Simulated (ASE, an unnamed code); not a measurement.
# CdS(110)/AlN(11-20) interface (296 atoms): cost and accuracy of settings, part 3 of 3

One fixed geometry of CdS(110)/AlN(11-20) interface (296 atoms) is solved on a ladder of settings. A setting counts as converged where the r.m.s. difference of forces stays under 1 % of the r.m.s. force.

unnamed code; Kohn-Sham DFT, PBE, PAW (set soft_2), plane waves.

The cell: 36 Cd, 36 S, 112 Al and 112 N. The host structure and its lattice constant were typed by rule, without a check against the phase diagram. Only the Γ point is sampled, in a cell whose shortest periodic width is 10 Å.

So far. Step 5 (Dispersion D4): Forces differ from the reference by 20 meV/Å r.m.s., 3.1 % of their size; the pressure by -2.9 GPa. Step 6 (Functional RPBE): Forces differ from the reference by 39 meV/Å r.m.s., 5.8 % of their size; the pressure by +2.6 GPa and the gap by +0.057 eV.

### 8. The reference in detail (continued)

Electrostatic potential energy in the ca plane at fractional y = 0.103, with atoms of S and Cd and N and Al within 0.2 Å of it. With pseudopotentials it is smooth inside the atoms' cores, unlike the true potential.

Ten even steps from '0' (-31 eV) to '9' (12 eV):
```
9888999992002888882002888880003878870005999999
9999999996006999896006999994006999994028999999
9999999998778999998778999998778999998789999999
9999999987557899987557899986557899986557899999
9999999864554789874554789864555799864654789999
9999999854775588855775688855874699856764689999
9888998854675688865775688855764788855754689999
8777899874445788875445788875445888874445789999
7667899987667898987667898987668998987667899999
7666899998888999998888999998889999999889999999
8777899999999988899999988899999988999999999999
9888999999999877789999877789999877889999999999
9999999999888766688888766688888766788889999999
9999999996006866685006766686016766684018999999
9999999992002877781002877781002877770005999999
8878999993004988883004888883004888881006999988
8768999998448999997448999997448999997468999875
8878999998778999987778899988778899987778999742
8999999975445899875445789875445899875445888631
9999999854664689854764689864664689855764688732
9999999854775688855775688855775688855764688853
9999999864554788864554788864654788864544789886
9999999875446888886556888886456888886556899998
9999999988778999998888999988778999998888999987
9999999999999999999999998999889999999999999961
9999999999999888889999887889999887899999999820
9999999999999876789999866789998766789999999830
9888999998558866688558766688568766687469999961
9888999994003866683003866783005766771006999997
```
Columns run along c (16.0 Å, from fractional 0.26 to 1.00 of the cell; values clipped at the 3rd and 97th percentile), rows up along a (10.1 Å). Atoms in or near the plane, at fractional coordinates: S at (0.00, 0.09), Cd at (0.00, 0.33), N at (0.43, 0.98), Al at (0.43, 0.78), N at (0.57, 0.97), Al at (0.57, 0.78), N at (0.72, 0.97), Al at (0.71, 0.78), N at (0.86, 0.97), Al at (0.86, 0.79), N at (0.43, 0.47), Al at (0.43, 0.28), N at (0.57, 0.47), Al at (0.57, 0.28) and more.

Forces differ by site in this geometry: Al atoms with 3 neighbours bear 2.2 eV/Å on average, against 0.92 eV/Å for those with 4. Mean Löwdin charges: Al +1.07, Cd +1.26, N -1.02, S -0.99 e (they miss 0.80 % of the electrons, so they add up to more than the cell's charge). The largest share in the top eV of filled states is N p (60 % of the projected weight), and in the lowest eV of empty states Al p (27 % of the projected weight).

### 9. Local order

Bonds and neighbours are counted at the geometry of the runs.

Density 3.49 g/cm³, 15.73 Å³ an atom.

Pair distribution functions g(r), in bins of 0.2 Å:

```
r (Å)  total  Al-Al   Al-N  Al-Cd  Al-S    N-N  N-Cd
 1.80   2.96   0.00  10.35   0.00  0.00   0.00  0.00
 2.00   1.95   0.00   6.80   0.00  0.00   0.00  0.00
 2.20   0.00   0.00   0.00   0.00  0.00   0.00  0.00
 2.40   0.18   0.00   0.00   0.00  0.00   0.00  0.00
 2.60   0.66   0.00   0.00   0.00  0.00   0.00  0.00
 2.80   0.00   0.00   0.00   0.00  0.00   0.00  0.00
 3.00   3.29  11.05   0.45   0.05  0.05  10.90  0.05
 3.20   2.39   6.75   1.25   0.14  0.14   6.90  0.31
 3.40   0.10   0.00   0.00   0.36  0.40   0.00  0.16
 3.60   2.62   0.00   8.90   0.25  0.21   0.00  0.14
 3.80   0.15   0.00   0.20   0.13  0.13   0.00  0.35
 4.00   0.26   0.00   0.00   0.11  0.11   0.00  0.14
 4.20   0.66   0.02   0.00   0.24  0.26   0.03  0.11
 4.40   2.48   4.19   4.17   0.26  0.24   4.17  0.28
 4.60   0.08   0.00   0.05   0.21  0.17   0.00  0.17
 4.80   2.11   0.00   5.03   0.32  0.38   0.00  0.28
 5.00   0.50   1.28   0.00   0.31  0.31   1.28  0.41
 5.20   0.20   0.19   0.00   0.38  0.36   0.19  0.47
 5.40   2.21   7.26   0.00   0.47  0.42   7.24  0.27
 5.60   0.70   0.00   1.81   0.47  0.50   0.00  0.50
 5.80   1.33   1.46   2.07   0.38  0.38   1.49  0.37
 6.00   1.28   3.14   0.83   0.37  0.38   3.11  0.46
 6.20   1.17   1.60   1.83   0.39  0.35   1.60  0.47
 6.40   1.42   0.00   3.40   0.49  0.57   0.00  0.49
 6.60   0.76   0.00   2.00   0.49  0.41   0.00  0.51
 6.80   0.51   0.85   0.34   0.53  0.58   0.78  0.46
 7.00   1.21   1.72   1.42   0.74  0.73   1.79  0.54
 7.20   0.76   0.10   0.61   0.56  0.51   0.07  0.60
```

Bonds by pair of elements; cutoffs follow the first minimum of g(r), held within bounds set by covalent radii, and pairs that aren't listed don't count as bonded:

```
pair A-B  cutoff (Å)  bonds  mean length (Å)  spread (Å)  shortest (Å)  B about A  A about B
    Al-N        2.38    416             1.90       0.032          1.82       3.71       3.71
    Cd-S        2.98    126             2.52       0.027          2.43        3.5        3.5
```

How many atoms have how many bonded neighbours:

```
element  mean   3   4
     Al  3.71  32  80
     Cd   3.5  18  18
      N  3.71  32  80
      S   3.5  18  18
```

Rings of the network by King's shortest-path rule, up to 12 atoms, one path for each pair of neighbours; H, halogens, alkali and alkaline-earth atoms are left out, and the last column divides by all other atoms, bonded or not:

```
ring size (atoms)  rings  per network atom
                6    432              1.46
```

With the cutoffs above, 71 % of Al atoms have 4, 50 % of Cd atoms have 3 and as many 4, 71 % of N atoms have 4 and 50 % of S atoms have 3 and as many 4 bonded neighbours. All rings counted have 6 atoms.

A closer look about N128, picked at random: 12 atoms, nearest first, numbered in the order of the input, with positions taken from that point.

```
 atom      x      y      z  distance (Å)  bonds  Löwdin charge (e)     Fx     Fy  Fz (eV/Å)
 N128   0.00   0.00   0.00          0.00      3              -1.00  -0.80   0.15       0.56
Al127   0.62  -1.75   0.03          1.86      3               1.09   1.15   1.10      -1.08
Al291   0.58   0.93  -1.54          1.89      4               1.08   0.29  -0.78       0.61
Al125  -1.90   0.04   0.01          1.90      3               0.96   0.94  -1.20      -1.07
  N98  -2.45  -1.76   0.05          3.02      3              -0.96  -1.44   0.32       0.30
 N126   2.50  -1.73  -0.01          3.04      3              -1.00  -0.58  -0.03       0.05
 N262  -2.50   0.92  -1.54          3.08      4              -1.04   0.21   0.29      -0.02
 N124   0.02  -2.66  -1.55          3.08      4              -1.05  -0.19   0.51       0.49
 N290   2.50   0.92  -1.56          3.09      4              -1.03   0.06   0.45       0.76
 N120   0.01   0.01  -3.10          3.10      4              -1.04  -0.13   0.47      -0.18
 N292   0.02   2.71  -1.54          3.12      4              -1.05  -0.49  -0.42       0.35
 Al97   3.14   0.00  -0.01          3.14      3               1.06   1.37  -1.09      -1.30
```

The column of bonds counts only the pairs Al-N within 2.38 Å, Cd-S within 2.98 Å; other neighbours, such as metal atoms beside each other in a compound, aren't counted, and periodic images can show an atom twice.

### 10. Results

| Property | Result |
| --- | --- |
| free energy per atom | -1463.2139 eV/atom |
| density | 3.492 g/cm³ |
| pressure | -0.07958 GPa |
| r.m.s. force component | 0.6629 eV/Å |
| gap (highest filled to lowest empty level) | 0.5997 eV |
| wall time of the 5 DFT runs | 43 min |

No finished run tests a higher cutoff or a denser k-mesh on its own, so convergence there is open. Of the numerical variants, support functions low (0.10 %) stays within 1 % of the reference. Among the changes of functional, dispersion, potentials or spin set against this reference, functional RPBE moves the forces most, by 39 meV/Å r.m.s. (5.8 %). Differences between support functions and plane waves include what basis error the plane-wave run still has.

Between filled and empty levels lie 0.600 eV at Γ alone; the mesh holds the band edges only if they fold onto it, so the gap at this level can be narrower or closed, while semilocal functionals tend to narrow gaps against experiment. Forces differ by site in this geometry: Al atoms with 3 neighbours bear 2.2 eV/Å on average, against 0.92 eV/Å for those with 4. With the cutoffs above, 71 % of Al atoms have 4, 50 % of Cd atoms have 3 and as many 4, 71 % of N atoms have 4 and 50 % of S atoms have 3 and as many 4 bonded neighbours.

What to keep in mind: The geometry was built by rule, was displaced at random and isn't relaxed at this level: its force components are 0.66 eV/Å r.m.s. The stress is far from hydrostatic: its diagonal is -2.8, 1.8, 0.8 GPa, compression counted positive.

Wall times in the study that this comes from, which may hold more runs than are used here (Al28Cd9S9N28, 296 atoms), on shared hosts:

| program | run | level | k-mesh | cutoff | hardware | wall time |
| --- | --- | --- | --- | --- | --- | --- |
| ASE | building the cell | – | – | – | 1 thread of Intel Xeon at 2.80GHz (Skylake/Cascade Lake) | 1.2 s |
| unnamed code | SCF and DOS | PBE | 1×1×1 | 420 eV | 4 threads of Arm Neoverse V1 | 8.5 min |
| unnamed code | SCF and DOS | PBE, low-accuracy support functions | 1×1×1 | 420 eV | 4 threads of Arm Neoverse V1 | 9.7 min |
| unnamed code | SCF and DOS | revPBE | 1×1×1 | 420 eV | 4 threads of Arm Neoverse V1 | 8.2 min |
| unnamed code | SCF and DOS | PBE+D4 | 1×1×1 | 420 eV | 4 threads of Arm Neoverse V1 | 8.4 min |
| unnamed code | SCF and DOS | RPBE | 1×1×1 | 420 eV | 4 threads of Arm Neoverse V1 | 8.1 min |

[Logs are printed without paths, hosts, clocks, repeated set-up lines and the standing remarks that a program may print on its own settings, such as how far it seeks lower states.]

[Hosts, paths, dates, database ids (printed as entryN), source tags and the programs' standing remarks are cut or masked in the printed files.]
